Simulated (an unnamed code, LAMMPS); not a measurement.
# Charge trapping in glassy 58SiO2-12Al2O3-15Na2O-15K2O (mol %) (84 atoms), part 2 of 4

Does an extra electron or hole in glassy 58SiO2-12Al2O3-15Na2O-15K2O (mol %) (84 atoms) stay spread out, or do the atoms trap it?

unnamed code; Kohn-Sham DFT, PBE, PAW (set soft_2), plane waves.

The cell: 15 Si, 6 Al, 8 Na, 8 K and 47 O. The quench rate of 30 K/ps far exceeds what a furnace or splat quench reaches. The network of bonds at the start is that of the classical potential that made the cell. Only the Γ point is sampled, in a cell whose shortest periodic width is 11 Å.

So far. Step 2 (Single point at the start): The r.m.s. force at the start is 1.3 eV/Å. Step 3 (Relaxation): The relaxation converged after 19 steps, 8.16 eV below its start, with a largest force component of 0.026 eV/Å.

**4. Single point at the relaxed geometry**

One more single point at the end of the walk gives the fuller output and checks the residual forces.

The input, input.yaml:

```yaml
crystal:
  lattice:
    - [10.53397, 0.0, 0.0]
    - [0.0, 10.53397, 0.0]
    - [0.0, 0.0, 10.53397]
  atoms:
    - { symbol: Si, position: [0.7454, 0.84577, 0.49642] }
    - { symbol: Si, position: [0.59569, 0.51769, 0.29457] }
    - { symbol: Si, position: [0.14986, 0.90803, 0.78716] }
    - { symbol: Si, position: [0.1571, 0.15899, 0.60481] }
    - { symbol: Si, position: [0.33894, 0.69094, 0.76838] }
    - { symbol: Si, position: [0.96223, 0.61066, 0.11815] }
    [... 72 atom lines left out ...]
    - { symbol: O, position: [0.78979, 0.3976, 0.61499] }
    - { symbol: O, position: [0.78648, 0.08778, 0.9882] }
    - { symbol: O, position: [0.71484, 0.53924, 0.80551] }
    - { symbol: O, position: [0.17613, 0.42141, 0.94054] }
    - { symbol: O, position: [0.17823, 0.01912, 0.6746] }
    - { symbol: O, position: [0.27189, 0.73986, 0.28957] }
kpoints:
  mp_grid: { grid: [1, 1, 1] }
hamiltonian:
  xc: pbe
scf:
  occupations: { method: fixed }
output:
  forces: true
  stress: true
  populations: true
  dos:
    method: { smearing: { sigma: 0.1 } }
    de: 0.1
    projected: { site_lists: { Al: [Al], K: [K], Na: [Na], O: [O], Si: [Si] } }
  eigenvalues: true
  write_density: true
  write_potential: true
  volumetric_format: npy
```

Launch:

```sh
$ dft run input.yaml --threads 4 --pin off --max-ram 8192MiB --backend cpu --events-out ev --progress --plain --runs-dir out
```

Numbers of over 12 decimals in the logs are rounded to 6 here.

The log of the run:

```text
[...]
Crystal: 84 atoms, lattice volume = 1168.897 Å³
Basis set: ecut = 420 eV, 22887 PW (Γ), exchange–correlation on 144×144×144 points (8 copies of the dense FFT grid, shifted against one another)
Bands: 336, of which v1, the nominal top of the filled ones, is band 252 counted from 1 (251 counted from 0)
Symmetry: 1 space group operations
[...]
k-points: 1
[...]
SCF iter   1: F=—  HF=-63721.457386 eV  |F-HF|=—  |Δ(HF+E_count)|=         —  Δρ=1.81e-3  dr2=6.46e-2  ethr=1.77e-3  ⟨swp⟩=5.0  Hψ=1184  notcnv=0  defer=80
[...]
SCF iter   9: F=-63721.453228 eV  HF=-63721.453228 eV  |F-HF|=1.55e-8  |Δ(HF+E_count)|=   7.29e-8  Δρ=1.51e-6  dr2=2.50e-8  ethr=1.98e-11  ⟨swp⟩=22.0  Hψ=3150  notcnv=0
SCF 1 converged in 9 iterations: F = -63721.453228 eV  dr2 = 2.50e-8
[...]
SCF converged after 9 iterations
Free energy (F): -63721.453228 eV
[...]
Internal energy: -63721.453228 eV  (E = F + TS)
E sigma→0 (E₀):  -63721.453228 eV
Fermi energy:    4.601083 eV
[...]
--- Forces (eV/Å), atoms counted from 1 ---
  atom   1  Si     0.00343508    -0.00241807     0.00114449
  atom   2  Si    -0.00168989     0.01190509    -0.01518157
  atom   3  Si    -0.02095026     0.00909246     0.00199107
  atom   4  Si    -0.02135488    -0.00640476    -0.01270184
  atom   5  Si     0.00038137    -0.00310084    -0.00922176
  atom   6  Si    -0.01127847     0.00144696     0.01043273
  atom   7  Si    -0.00629734     0.00823257    -0.00233428
  atom   8  Si    -0.01330813     0.00325859    -0.00127921
  atom   9  Si     0.01112156    -0.00868433     0.01046438
  atom  10  Si    -0.00227618     0.00325458    -0.00536015
  atom  11  Si    -0.02087497    -0.01643940    -0.01904944
  atom  12  Si     0.00946381    -0.01193086    -0.00335682
  atom  13  Si     0.00865198     0.00402439     0.01569528
  atom  14  Si     0.00937804    -0.00841921    -0.00988411
[...]
atom  83  O      0.00156443    -0.01361139     0.00873665
  atom  84  O     -0.00824817     0.00594951    -0.00257155
  max |Σ_I F_I| component: 4.97e-5 eV/Å
--- Stress (GPa, compression-positive) ---
        3.231340      -0.095599       1.078086
       -0.095606       1.054949      -0.245107
        1.078087      -0.245103       2.919413
  P = ⅓ Tr σ = 2.4019 GPa (24.019 kbar)
--- Band table (eV) ---
[...]
--- Löwdin populations: 84 sites ---
  site symbol       q [e]
     0     Si      2.4021
     1     Si      2.2869
     2     Si      2.3701
[...]
83      O      6.9477
  spilling = 0.009533 (of n_electrons = 504.000000)
```

It took 24 s on 4 threads of AMD EPYC 7R43, shared host; peak memory 1.5 GiB; 84 s of CPU time.

Numbers from this run:

* free energy: -63721.4532 eV
* free energy per atom: -758.5887 eV/atom
* SCF cycles: 9
* pressure: 2.402 GPa
* r.m.s. force component: 0.00749 eV/Å
* longest force: 0.03269 eV/Å
* Fermi energy: 4.601 eV
* gap (highest filled to lowest empty level): 3.013 eV
* spilling of the projection: 0.009533

Löwdin charges by element (they lack the spilled electrons, 0.057 e an atom on average):

```csv
element,coordination,atoms,mean charge (e),spread,least,most
Al,all,6,1.27,0.0292,1.22,1.30
K,all,8,0.881,0.0073,0.871,0.891
Na,all,8,0.818,0.0107,0.796,0.832
O,all,47,-0.876,0.0669,-1.10,-0.785
Si,all,15,1.65,0.038,1.60,1.71
```

Density of states as counts of states in windows of 1 eV (from the Fermi level), total and the larger projections:

```csv
from (eV),to (eV),total,O p,Si p
-10,-9,7.2,4.8,0.5
-9,-8,9.9,6.8,0.9
-8,-7,12.6,9.3,1.6
-7,-6,21.3,16.2,2.7
-6,-5,25.9,20.3,2.8
-5,-4,42.5,35.6,2.6
-4,-3,51.8,46.7,1.4
-3,-2,53.4,50.0,0.7
-2,-1,48.7,46.1,0.9
-1,0,6.0,5.6,0.1
0,1,0.6,0.5,0.0
1,2,0.0,0.0,0.0
2,3,1.3,0.0,0.0
3,4,0.7,0.0,0.0
4,5,7.0,0.7,0.5
```

With fixed occupations the program's Fermi level is the highest filled level; weight inside the gap is the broadening of levels at its edges.

Between -26 and -10 eV lie 192 more states.

The stored curve holds about 472 of the 504 electrons; the rest, give or take the few that broadening carries across the Fermi level, lie in deeper levels below its range.

The levels nearest the highest filled one (over half full), pooled over k-points and spins:

```csv
level less the highest filled one (eV),occupation
-1.08,2
-1.05,2
-0.978,2
-0.920,2
-0.176,2
0,2
3.01,0
4.53,0
4.70,0
4.98,0
5.03,0
5.12,0
```

Electrostatic potential energy in the ab plane at fractional z = 0.496, with atoms of Si and Na and K and O within 0.2 Å of it. With pseudopotentials it is smooth inside the atoms' cores, unlike the true potential.

Ten even steps from '0' (-43 eV) to '9' (10 eV), each cell a mean:
```
999999999999999999972038999999
998999999999999999996456899999
988899999886578999986201489999
999999999841126899985000279999
999999999730015899865201589999
999999999852137998312667899999
999999999987778998312798899999
999999999999999999767998888999
999999999999999999999985226899
448999999999999999999972004898
004999999999999999999985227994
336999999999999999999998889997
889999999988778999977999999999
999999999874126899977788999999
999999999871005899863136899999
999999999985247999840003799999
999999999998889998750004899999
999999987799999986675457999999
889999831279999997788889999998
225888730169999988899999999997
214888875689999876789999999997
768999999999988765679999999999
999999999999976666676689999999
999999999999987887862038999999
```
Columns run along a (10.5 Å; values clipped at the 3rd and 97th percentile), rows up along b (10.5 Å). Atoms in or near the plane, at fractional coordinates: Si at (0.75, 0.85), Si at (0.71, 0.33), Na at (0.41, 0.39), Na at (0.82, 0.60), K at (0.40, 0.81), O at (0.64, 0.74), O at (0.02, 0.55), O at (0.28, 0.20), O at (0.70, 0.99).

Valence density in the ab plane at fractional z = 0.496, with atoms of Si and Na and K and O within 0.2 Å of it. It is the smooth field of the valence electrons, not physical close to the nuclei.

Ten steps, logarithmic in the rise over the least value, from '0' (0 e/Å³) to '9' (16 e/Å³), each cell a mean:
```
000000000000122111246763100000
011100000001111000124543110000
011100000124432000012222221100
000000000256653100122101222110
000000000356764212344321222110
000000000246653114676431111000
000000000023321014676421000000
000000000000000012454211220000
221100000000000000111115774111
654200000000000000000027996224
775310000000000000011015774135
665210000000000001222111211124
332110000001220001344211000012
111000000026873001233321100000
000000000038995101222222100000
000000000015763111221112210000
000000011111110123332122210000
111001234421000135442223221001
343111367642000134432122211012
665312467742100122211001100124
675311245431111111110000000024
443211112211233321111110000013
111100000011345421234542000001
000000000001244321257763100000
```
Columns run along a (10.5 Å), rows up along b (10.5 Å). Atoms in or near the plane, at fractional coordinates: Si at (0.75, 0.85), Si at (0.71, 0.33), Na at (0.41, 0.39), Na at (0.82, 0.60), K at (0.40, 0.81), O at (0.64, 0.74), O at (0.02, 0.55), O at (0.28, 0.20), O at (0.70, 0.99).

Filled and empty levels are parted by 3.01 eV (at Γ alone); a semilocal functional tends to put such gaps too low. In a disordered cell it changes from sample to sample, and tail or defect levels can set it. Mean Löwdin charges: Al +1.27, K +0.88, Na +0.82, O -0.88, Si +1.65 e (they miss 0.95 % of the electrons, so they add up to more than the cell's charge).

**5. An extra electron, atoms held**

The electron count changes by one with the atoms held: a vertical process, on a uniform background, with spin and a narrow Fermi–Dirac smearing. Its energy against the neutral cell hangs on the program's zero of potential.

The input, input.yaml:

```yaml
crystal:
  lattice:
    - [10.53397, 0.0, 0.0]
    - [0.0, 10.53397, 0.0]
    - [0.0, 0.0, 10.53397]
  atoms:
    [... the 84 atom lines of step 4 ...]
total_charge: -1
kpoints:
  mp_grid: { grid: [1, 1, 1] }
hamiltonian:
  xc: pbe
scf:
  occupations: { method: fermi_dirac, width: 0.01 }
  lower_state_search: "off"
output:
  forces: true
  stress: true
  populations: true
  dos:
    method: { smearing: { sigma: 0.15 } }
    de: 0.1
    projected: { site_lists: { Al: [Al], K: [K], Na: [Na], O: [O], Si: [Si] } }
  eigenvalues: true
  write_density: true
  write_potential: true
  volumetric_format: npy
magnetization:
  spin_polarized: true
  initial_magnetization: 1
```

The log of the run:

```text
[...]
Crystal: 84 atoms, lattice volume = 1168.897 Å³
Basis set: ecut = 420 eV, 22887 PW (Γ), exchange–correlation on 144×144×144 points (8 copies of the dense FFT grid, shifted against one another)
Bands: 337, of which v1, the nominal top of the filled ones, is band 253 counted from 1 (252 counted from 0)
Symmetry: 1 space group operations
[...]
k-points: 1
[...]
Starting moments: Σ|m| = 1 μB on 84 of 84 sites
[...]
SCF iter   1: F=—  HF=-63759.481960 eV  |F-HF|=—  |Δ(HF+E_count)|=         —  Δρ=4.25e-2 (↑4.17e-2 ↓4.25e-2)  dr2=1.26e2  dr2_m=2.29e-2  M=1.000 μB ∫|m|=1.006 μB  β_m=1.00  ethr=3.10e-3  ⟨swp⟩=6.0  Hψ=2882  notcnv=0  defer=134
[...]
spin=Collinear: Resta preconditioning applied to the charge; magnetization (m = ρ↑ − ρ↓) channel mixes plain (no charge-response kernel on spin).
SCF iter   2: F=—  HF=-63732.667688 eV  |F-HF|=—  |Δ(HF+E_count)|=         —  Δρ=2.50e-2 (↑2.49e-2 ↓2.50e-2)  dr2=5.18e1  dr2_m=2.15e-3  M=1.000 μB ∫|m|=1.032 μB  β_m=0.30  ethr=3.10e-3  ⟨swp⟩=2.5  Hψ=1259  notcnv=0  defer=160
[...]
SCF iter   8: F=—  HF=-63713.877367 eV  |F-HF|=—  |Δ(HF+E_count)|=   7.11e-3  Δρ=3.53e-4 (↑3.45e-4 ↓3.53e-4)  dr2=3.31e-3  dr2_m=3.71e-4  M=0.918 μB ∫|m|=0.940 μB  β_m=0.30  ethr=3.03e-6  ⟨swp⟩=3.0  Hψ=1044  notcnv=0  defer=156
[...]
spin-set hold released at iteration 8 (site moments contracting): the magnetisation degrees of freedom join the quasi-Newton model from the next iteration; the mixer history was flushed
SCF iter   9: F=—  HF=-63713.878813 eV  |F-HF|=—  |Δ(HF+E_count)|=   1.45e-3  Δρ=2.54e-4 (↑2.54e-4 ↓2.50e-4)  dr2=1.97e-3  dr2_m=1.94e-4  M=0.918 μB ∫|m|=0.941 μB  β_m=0.65  ethr=6.56e-7  ⟨swp⟩=2.0  Hψ=694  notcnv=0  defer=156
SCF iter  10: F=—  HF=-63713.881376 eV  |F-HF|=—  |Δ(HF+E_count)|=   2.56e-3  Δρ=7.32e-5 (↑7.32e-5 ↓6.15e-5)  dr2=2.43e-4  dr2_m=2.96e-6  M=0.910 μB ∫|m|=0.936 μB  β_m=0.66  ethr=3.90e-7  ⟨swp⟩=3.0  Hψ=1023  notcnv=0  defer=156
[...]
SCF iter  15: F=—  HF=-63713.883481 eV  |F-HF|=—  |Δ(HF+E_count)|=   5.80e-7  Δρ=2.80e-6 (↑2.80e-6 ↓2.62e-6)  dr2=3.38e-7  dr2_m=2.13e-9  M=0.889 μB ∫|m|=0.915 μB  β_m=0.84  ethr=1.49e-10  ⟨swp⟩=2.5  Hψ=1008  notcnv=0  defer=156
SCF iter  16: F=-63713.883481 eV  HF=-63713.883481 eV  |F-HF|=3.59e-8  |Δ(HF+E_count)|=   5.20e-8  Δρ=1.24e-6 (↑1.24e-6 ↓1.22e-6)  dr2=7.23e-8  dr2_m=2.38e-10  M=0.888 μB ∫|m|=0.914 μB  ethr=1.98e-11  ⟨swp⟩=21.5  Hψ=6740  notcnv=0
SCF 1 converged in 16 iterations: F = -63713.883481 eV  dr2 = 7.23e-8
[...]
SCF converged after 16 iterations
Magnetization: 0.8880 μB (252.9440 up, 252.0560 down)
Absolute magnetization: 0.9154 μB (∫|ρ↑−ρ↓|, with the PAW one-centre terms)
[...]
Per-site moments (μB) at R_I (Å): [(0.000629014, 0.654131), (0.00186129, 0.668052), (0.00125433, 0.652375), (0.00127161, 0.657289), (0.00122306, 0.664197), [...]
Free energy (F): -63713.883481 eV
[...]
Internal energy: -63713.879165 eV  (E = F + TS)
E sigma→0 (E₀):  -63713.881323 eV
Entropy (-TS):   -0.004316 eV (-0.051 meV/atom)
Fermi energy:    7.549796 eV
[...]
Σ components = -63713.883481   (vs F -63713.883481, Δ=0.00e0)
--- Forces (eV/Å), atoms counted from 1 ---
  atom   1  Si    -0.04538527    -0.03553916     0.01991856
  atom   2  Si     0.04541551     0.04808398    -0.06373126
  atom   3  Si    -0.00882510    -0.04257574    -0.03696348
  atom   4  Si     0.07716309     0.08878439     0.07235387
[...]
atom  84  O     -0.04760246     0.07739248     0.02214812
  max |Σ_I F_I| component: 8.60e-5 eV/Å
--- Stress (GPa, compression-positive) ---
        3.282300      -0.094377       1.054169
       -0.094384       1.178059      -0.242680
        1.054170      -0.242676       2.965526
  P = ⅓ Tr σ = 2.4753 GPa (24.753 kbar)
--- Band table (eV) ---
[...]
--- Löwdin populations: 84 sites ---
  site symbol       q [e]    m [muB]
     0     Si      2.4076     0.0032
     1     Si      2.2954     0.0083
     2     Si      2.3763     0.0044
[...]
83      O      6.9541     0.0031
  spilling = 0.009597 (of n_electrons = 505.000000)
```

Wall time 52 s (4 threads); peak memory 2.4 GiB; 3.3 min of CPU time.

An extra electron, atoms held: the energy stands 7.57 eV above that of the reference, with a moment of 0.89 μB.

The levels nearest the highest filled one (over half full), pooled over k-points and spins:

```csv
level less the highest filled one (eV),occupation
-3.24,1
-3.07,1
-3.07,1
0,0.944
0.0565,0.056
1.43,0
1.56,0
1.68,0
```

Spin density in the ab plane at fractional z = 0.496, with atoms of Si and Na and K and O within 0.2 Å of it.

Ten even steps from '0' (-0.40 × 1e-3 e/Å³) to '9' (4.70 × 1e-3 e/Å³), each cell a mean:
```
111222222221101111016720111111
111222222211111111101101221111
111222222110001112221101211111
112222222112210111111111110111
222222222124420010000001110111
222222222112210000155111111112
222222222211111100144111222222
112222222222111110000011112221
001122222222222211111111111111
221112222222222222111111321100
782011122223333322111111111101
331011122333333332100011111100
001222223333233432100011222110
122333333432422332100112222211
222333334422641332222122222222
222233333321111221232111111122
112222211122222100011111111122
111121101001221100002210001111
010111048611221100012211011111
252011039810122111223211111110
032012101101111122333211111110
000123221111000012222111111110
111123332221011001110000111111
111222332221000011013210111111
```
Columns run along a (10.5 Å), rows up along b (10.5 Å). Atoms in or near the plane, at fractional coordinates: Si at (0.75, 0.85), Si at (0.71, 0.33), Na at (0.41, 0.39), Na at (0.82, 0.60), K at (0.40, 0.81), O at (0.64, 0.74), O at (0.02, 0.55), O at (0.28, 0.20), O at (0.70, 0.99).

**6. An extra electron, atoms relaxed**

The atoms now respond to the charge; the energy gained comes from screening by the atoms, from trapping if the charge localises, and from any strain left in the reference.

input.yaml, the sections that differ from step 5:

```yaml
output:
  forces: true
relax:
  f_tol: 0.05
  max_steps: 90
# crystal, total_charge, kpoints, hamiltonian, scf, magnetization: as in step 5
```

The log of the run:

```text
[...]
Crystal: 84 atoms, lattice volume = 1168.897 Å³
Basis set: ecut = 420 eV, 22887 PW (Γ), exchange–correlation on 144×144×144 points (8 copies of the dense FFT grid, shifted against one another)
Bands: 337, of which v1, the nominal top of the filled ones, is band 253 counted from 1 (252 counted from 0)
Symmetry: 1 space group operations
[...]
k-points: 1
[...]
Starting moments: Σ|m| = 1 μB on 84 of 84 sites
[...]
SCF iter   1: F=—  HF=-63759.481960 eV  |F-HF|=—  |Δ(HF+E_count)|=         —  Δρ=4.25e-2 (↑4.17e-2 ↓4.25e-2)  dr2=1.26e2  dr2_m=2.29e-2  M=1.000 μB ∫|m|=1.006 μB  β_m=1.00  ethr=3.10e-3  ⟨swp⟩=6.0  Hψ=2882  notcnv=0  defer=134
[...]
SCF iter   2: F=—  HF=-63732.667696 eV  |F-HF|=—  |Δ(HF+E_count)|=         —  Δρ=2.50e-2 (↑2.49e-2 ↓2.50e-2)  dr2=5.18e1  dr2_m=2.15e-3  M=1.000 μB ∫|m|=1.032 μB  β_m=0.30  ethr=3.10e-3  ⟨swp⟩=2.5  Hψ=1259  notcnv=0  defer=160
[...]
SCF iter   8: F=—  HF=-63713.879249 eV  |F-HF|=—  |Δ(HF+E_count)|=   9.01e-3  Δρ=3.53e-4 (↑3.45e-4 ↓3.53e-4)  dr2=3.31e-3  dr2_m=3.71e-4  M=0.918 μB ∫|m|=0.940 μB  β_m=0.30  ethr=3.03e-6  ⟨swp⟩=2.5  Hψ=1120  notcnv=0  defer=156
[...]
SCF iter  13: F=-63713.883478 eV  HF=-63713.883477 eV  |F-HF|=1.01e-6  |Δ(HF+E_count)|=   8.25e-6  Δρ=7.95e-6 (↑7.95e-6 ↓6.50e-6)  dr2=2.96e-6  dr2_m=1.23e-7  M=0.893 μB ∫|m|=0.920 μB  ethr=2.15e-9  ⟨swp⟩=1.0  Hψ=1677  notcnv=0
SCF 1 converged in 13 iterations: F = -63713.883478 eV  dr2 = 2.96e-6
[...]
relax step   1: F+E_penalty+E_count = -63713.88347795 eV  Δ(F+E_penalty+E_count) = +0.000e0 eV  max|allowed force component| = 1.894e-1 eV/Å  Δτ_max = 0.0000 Å  (13 SCF iters, dr2 threshold 6.25e-5 eV, accepted)
[...]
relax step   2: F+E_penalty+E_count = -63713.89725416 eV  Δ(F+E_penalty+E_count) = -1.378e-2 eV  max|allowed force component| = 9.531e-2 eV/Å  Δτ_max = 0.0702 Å  (10 SCF iters, accepted)
[...]
relax step   3: F+E_penalty+E_count = -63713.90600024 eV  Δ(F+E_penalty+E_count) = -8.746e-3 eV  max|allowed force component| = 6.293e-2 eV/Å  Δτ_max = 0.0244 Å  (9 SCF iters, accepted)
[...]
relax step   4: F+E_penalty+E_count = -63713.89864453 eV  Δ(F+E_penalty+E_count) = +7.356e-3 eV  max|allowed force component| = 1.147e-1 eV/Å  Δτ_max = 0.0989 Å  (9 SCF iters, rejected (line search))
[...]
relax step   5: F+E_penalty+E_count = -63713.91268812 eV  Δ(F+E_penalty+E_count) = -6.688e-3 eV  max|allowed force component| = 2.454e-2 eV/Å  Δτ_max = 0.0483 Å  (9 SCF iters, accepted)
SCF converged after 9 iterations
Magnetization: 0.9786 μB (252.9893 up, 252.0107 down)
Absolute magnetization: 1.0104 μB (∫|ρ↑−ρ↓|, with the PAW one-centre terms)
[...]
Per-site moments (μB) at R_I (Å): [(0.000613143, 0.654267), (0.00196024, 0.669055), (0.00124297, 0.652842), (0.00126209, 0.657803), (0.00136295, 0.663643), [...]
Free energy (F): -63713.912688 eV
[...]
Internal energy: -63713.911503 eV  (E = F + TS)
E sigma→0 (E₀):  -63713.912096 eV
Entropy (-TS):   -0.001185 eV (-0.014 meV/atom)
Fermi energy:    7.494754 eV
[...]
Σ components = -63713.912688   (vs F -63713.912688, Δ=0.00e0)
--- Forces (eV/Å), atoms counted from 1 ---
  atom   1  Si    -0.00629393    -0.00415093    -0.00937902
  atom   2  Si    -0.01399198    -0.00461529    -0.00713973
  atom   3  Si     0.00084118     0.01078891     0.00476725
  atom   4  Si     0.00535844     0.00966247     0.00843148
[...]
atom  84  O      0.00844040    -0.00754976    -0.00261628
  max |Σ_I F_I| component: 4.84e-5 eV/Å
--- Relaxed structure (5 steps of the walk, 4 accepted, 0 SCFs on fresh bases) ---
  F+E_penalty+E_count = -63713.91268812 eV   max|allowed force component| = 2.454e-2 eV/Å
  atoms:
    - { symbol: Si, position: [0.746224, 0.845953, 0.496607] }
    - { symbol: Si, position: [0.595590, 0.517630, 0.293932] }
    - { symbol: Si, position: [0.149394, 0.908229, 0.788298] }
    - { symbol: Si, position: [0.156501, 0.158321, 0.604940] }
[...]
- { symbol: O, position: [0.271950, 0.740118, 0.289930] }
```

Elapsed: 2.2 min, on 4 threads; peak memory 2.3 GiB.

The relaxation converged after 5 steps, 0.0292 eV below its start, with a largest force component of 0.025 eV/Å.

An extra electron, atoms relaxed: the energy stands 7.54 eV above that of the reference, with a moment of 0.98 μB.

(Continued in part 3 of 4.)

[Logs are printed without paths, hosts, clocks, repeated set-up lines and the standing remarks that a program may print on its own settings, such as how far it seeks lower states.]

[Hosts, paths, dates, database ids (printed as entryN), source tags and the programs' standing remarks are cut or masked in the printed files.]
